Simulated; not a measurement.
# Simulated STM of V(110)-(rectangular two-atom cell)-In, longbridge site, part 2 of 2

What would an STM show on V(110)-(rectangular two-atom cell)-In, longbridge site at several biases?

Plane-wave DFT, PBE, built-in PAW (the session's first sound run).

So far, work function, upper face (eV): step 2 (relaxing the slab) 4.45; step 3 (images and spectra) 4.47.

### Step 4. The same run with other settings

A run with a changed input: it repeats the earlier run that gave the images with kpoints.mp_grid.grid from [14, 20, 1] to [4, 5, 1]; its output block differs too.

File input.yaml:

```yaml
crystal:
  lattice:
    - [4.2709249584, 0.0, 0.0]
    - [0.0, 3.02, 0.0]
    - [0.0, 0.0, 26.0084058848]
  atoms:
    - { symbol: V, position: [0.0, 0.0, 0.3268174158] }
    - { symbol: V, position: [0.5, 0.5, 0.3268174158] }
    - { symbol: V, position: [0.0, 0.5, 0.4089240427] }
    - { symbol: V, position: [0.5, 0.0, 0.4089240427] }
    - { symbol: V, position: [0.0, 0.0, 0.4891766725] }
    - { symbol: V, position: [0.5, 0.5, 0.4896008971] }
    - { symbol: V, position: [0.0, 0.5, 0.5668327023] }
    - { symbol: V, position: [0.5, 0.0, 0.5665211121] }
    - { symbol: In, position: [0.0, 0.0, 0.6621745872] }
kpoints:
  mp_grid: { grid: [4, 5, 1] }
hamiltonian:
  xc: pbe
scf:
  occupations: { method: fermi_dirac, width: 0.05 }
  convergence: { dr2_threshold: 1.0e-09 }
  n_extra_bands: 20
efield:
  axis: 3
  dipole_correction: true
  ramp_position: 0.97
  ramp_width: 0.06
output:
  band_densities: [{ e_range: [-1.0, 0] }, { e_range: [0, 1.0] }]
  write_potential: true
  write_density: true
  volumetric_format: npy
```

On the command line:

```sh
dft run input.yaml --threads 2 --pin off --max-ram 3072MiB --backend cpu --events-out ev --progress --plain --runs-dir out
```

Run time: 32 s. Hardware: 2 threads of Arm Neoverse N1, shared host; peak memory 0.79 GiB; 63 s of CPU time.

| quantity | this run | earlier run | difference |
| --- | --- | --- | --- |
| work function, upper face (eV) | 4.461 | 4.469 | -0.0077 |
| work function, lower face (eV) | 4.841 | 4.841 | -3.2e-4 |
| dipole along the normal (e·Å) | 0.02707 | 0.02654 | 5.3e-4 |
| decay constant at -1 V (Å⁻¹) | 1.145 | 1.150 | -0.0058 |
| corrugation at -1 V, setpoint from 3 Å (Å) | 0.5635 | 0.5881 | -0.025 |
| decay constant at +1 V (Å⁻¹) | 1.072 | 1.073 | -1.0e-4 |
| corrugation at +1 V, setpoint from 3 Å (Å) | 0.7095 | 0.6181 | 0.091 |

What moves beyond 0.01 in its unit (for the dipole 0.5 % and 5e-5 e·Å, for corrugations under 0.1 Å a tenth of their size): corrugation at +1 V, setpoint from 3 Å (+0.0913 Å), dipole along the normal (+0.000527 e·Å) and corrugation at -1 V, setpoint from 3 Å (-0.0246 Å).

The change shows in the results, which are not taken further.

### Step 5. The same run with other settings: efield.amplitude = -0.3

Another changed input: it repeats the earlier run that gave the images with efield.amplitude to -0.3; its output block differs too.

input.yaml: that of step 4 with these lines changed.

```diff
@@ -16,3 +16,3 @@
 kpoints:
-  mp_grid: { grid: [4, 5, 1] }
+  mp_grid: { grid: [14, 20, 1] }
 hamiltonian:
@@ -28,2 +28,3 @@
   ramp_width: 0.06
+  amplitude: -0.3
 output:
```

Run time: 7.5 min. Hardware: 2 threads; peak memory 2.4 GiB.

Numbers from this step:

| Quantity | Value |
| --- | --- |
| energy at zero smearing | -28893.8847 eV |
| dipole along the normal | -0.2402 e·Å |
| decay constant at -1 V | 1.042 Å⁻¹ |
| decay constant at +1 V | 0.9465 Å⁻¹ |

Tip height over the top atom over a1 and a2. Constant current at the density 8.445e-04 e/Å^3, sample bias -1 V.

Ten even steps from '_' (2.60 Å) to '@' (3.21 Å):
```
@@@@@@@@@@%%%%##**++==--::::......::::--==++**##%%%%@@@@@@@@
@@@@@@@@@@%%####**++==--::::......::::--==++**####%%@@@@@@@@
@@@@@@@@%%%%####**++==--::..........::--==++**####%%%%@@@@@@
@@@@@@@@%%%%####**++==--::..........::--==++**####%%%%@@@@@@
@@@@@@@@%%%%##****++==--::....__....::--==++****##%%%%@@@@@@
@@@@@@%%%%%%##**++++==--::..______..::--==++++**##%%%%%%@@@@
@@@@@@%%%%####**++==----::..______..::----==++**####%%%%@@@@
@@@@%%%%%%####**++==--::....______....::--==++**####%%%%%%@@
@@@@%%%%%%####**++==--::..__________..::--==++**####%%%%%%@@
%%%%%%%%%%##****++==--::..__________..::--==++****##%%%%%%%%
%%%%%%%%%%##****++==--::..__________..::--==++****##%%%%%%%%
%%%%%%%%%%##****++==--::..__________..::--==++****##%%%%%%%%
%%%%%%%%%%##****++==--::..__________..::--==++****##%%%%%%%%
%%%%%%%%%%##****++==--::..__________..::--==++****##%%%%%%%%
@@@@%%%%%%####**++==--::..__________..::--==++**####%%%%%%@@
@@@@%%%%%%####**++==--::....______....::--==++**####%%%%%%@@
@@@@@@%%%%####**++==----::..______..::----==++**####%%%%@@@@
@@@@@@%%%%%%##**++++==--::..______..::--==++++**##%%%%%%@@@@
@@@@@@@@%%%%##****++==--::....__....::--==++****##%%%%@@@@@@
@@@@@@@@%%%%####**++==--::..........::--==++**####%%%%@@@@@@
@@@@@@@@%%%%####**++==--::..........::--==++**####%%%%@@@@@@
@@@@@@@@@@%%####**++==--::::......::::--==++**####%%@@@@@@@@
@@@@@@@@@@%%%%##**++==--::::......::::--==++**##%%%%@@@@@@@@
@@@@@@@@@@%%%%##**++==--::::......::::--==++**##%%%%@@@@@@@@
```
Columns: a1 from 0 to 0.967; rows upwards: a2 from 0 to 0.958.

Tip height over the top atom over a1 and a2. Constant current at the density 4.780e-04 e/Å^3, sample bias +1 V.

Ten even steps from '_' (2.59 Å) to '@' (3.23 Å):
```
@@@@@@@@@@%%%%####****++==============++****####%%%%@@@@@@@@
@@@@@@@@@@%%%%####****++======--======++****####%%%%@@@@@@@@
@@@@@@@@%%%%%%####**++++====------====++++**####%%%%%%@@@@@@
@@@@@@@@%%%%####****++====----------====++****####%%%%@@@@@@
@@@@%%%%%%%%##****++++==------::------==++++****##%%%%%%%%@@
%%%%%%%%%%####****++====--::::::::::--====++****####%%%%%%%%
%%%%%%######****++====--::::::..::::::--====++****######%%%%
##########****++++==----::..........::----==++++****########
########****++++==----::....______....::----==++++****######
######******++====--::::..__________..::::--====++******####
####******++++====--::....__________....::--====++++******##
**********++++==----::....__________....::----==++++********
####******++++====--::....__________....::--====++++******##
######******++====--::::..__________..::::--====++******####
########****++++==----::....______....::----==++++****######
##########****++++==----::..........::----==++++****########
%%%%%%######****++====--::::::..::::::--====++****######%%%%
%%%%%%%%%%####****++====--::::::::::--====++****####%%%%%%%%
@@@@%%%%%%%%##****++++==------::------==++++****##%%%%%%%%@@
@@@@@@@@%%%%####****++====----------====++****####%%%%@@@@@@
@@@@@@@@%%%%%%####**++++====------====++++**####%%%%%%@@@@@@
@@@@@@@@@@%%%%####****++======--======++****####%%%%@@@@@@@@
@@@@@@@@@@%%%%####****++==============++****####%%%%@@@@@@@@
@@@@@@@@@@%%%%####****++++==========++++****####%%%%@@@@@@@@
```
Columns: a1 from 0 to 0.967; rows upwards: a2 from 0 to 0.958.

| quantity | this run | earlier run | difference |
| --- | --- | --- | --- |
| dipole along the normal (e·Å) | -0.2402 | 0.02654 | -0.27 |
| decay constant at -1 V (Å⁻¹) | 1.042 | 1.150 | -0.11 |
| corrugation at -1 V, setpoint from 3 Å (Å) | 0.6090 | 0.5881 | 0.021 |
| decay constant at +1 V (Å⁻¹) | 0.9465 | 1.073 | -0.13 |
| corrugation at +1 V, setpoint from 3 Å (Å) | 0.6448 | 0.6181 | 0.027 |

The applied field differs between the two, so the dipoles differ in any case.

Besides the dipole, what moves beyond 0.01 in its unit (for the dipole 0.5 % and 5e-5 e·Å, for corrugations under 0.1 Å a tenth of their size): decay constant at +1 V (-0.126 Å⁻¹), decay constant at -1 V (-0.109 Å⁻¹), corrugation at +1 V, setpoint from 3 Å (+0.0267 Å) and corrugation at -1 V, setpoint from 3 Å (+0.0209 Å).

### Step 6. Outcome

| Item | Value |
| --- | --- |
| work function | 4.47 eV |
| filled states, sample bias -0.3 V, setpoint the mean density at 3 Å | corrugation 0.49 Å, highest over In |
| filled states, sample bias -0.3 V, setpoint the mean density at 4.5 Å | corrugation 0.19 Å, highest over In |
| filled states, sample bias -1 V, setpoint the mean density at 3 Å | corrugation 0.59 Å, highest over In |
| filled states, sample bias -1 V, setpoint the mean density at 4.5 Å | corrugation 0.23 Å, highest over In |
| filled states, sample bias -2 V, setpoint the mean density at 3 Å | corrugation 0.57 Å, highest over In |
| filled states, sample bias -2 V, setpoint the mean density at 4.5 Å | corrugation 0.23 Å, highest over In |
| empty states, sample bias +0.3 V, setpoint the mean density at 3 Å | corrugation 0.65 Å, highest over In |
| empty states, sample bias +0.3 V, setpoint the mean density at 4.5 Å | corrugation 0.28 Å, highest over In |
| empty states, sample bias +1 V, setpoint the mean density at 3 Å | corrugation 0.62 Å, highest over In |
| empty states, sample bias +1 V, setpoint the mean density at 4.5 Å | corrugation 0.25 Å, highest over In |
| empty states, sample bias +2 V, setpoint the mean density at 3 Å | corrugation 0.67 Å, highest over In |
| empty states, sample bias +2 V, setpoint the mean density at 4.5 Å | corrugation 0.26 Å, highest over In |

What this shows: The bright spots lie over In in the filled states and over In in the empty states, with corrugations from 0.19 to 0.67 Å. Between 3 and 5 Å the density falls as exp(−2κz) with κ from 1.04 to 1.16 Å⁻¹, so the current drops by a factor of 8.1 to 10 per ångström. The Tersoff-Hamann model takes an s-wave tip and leaves out forces between tip and sample. The in-plane cell was held at the value typed in, not relaxed. The main runs have no spin polarisation; a magnetic state could lie lower and would change these results. Spin-orbit coupling is left out, which matters for the bands of elements this heavy.

[Logs are printed without paths, hosts, clocks, repeated set-up lines and the standing remarks that a program may print on its own settings, such as how far it seeks lower states.]

[Hosts, paths, dates, database ids (printed as entryN), source tags and the programs' standing remarks are cut or masked in the printed files.]
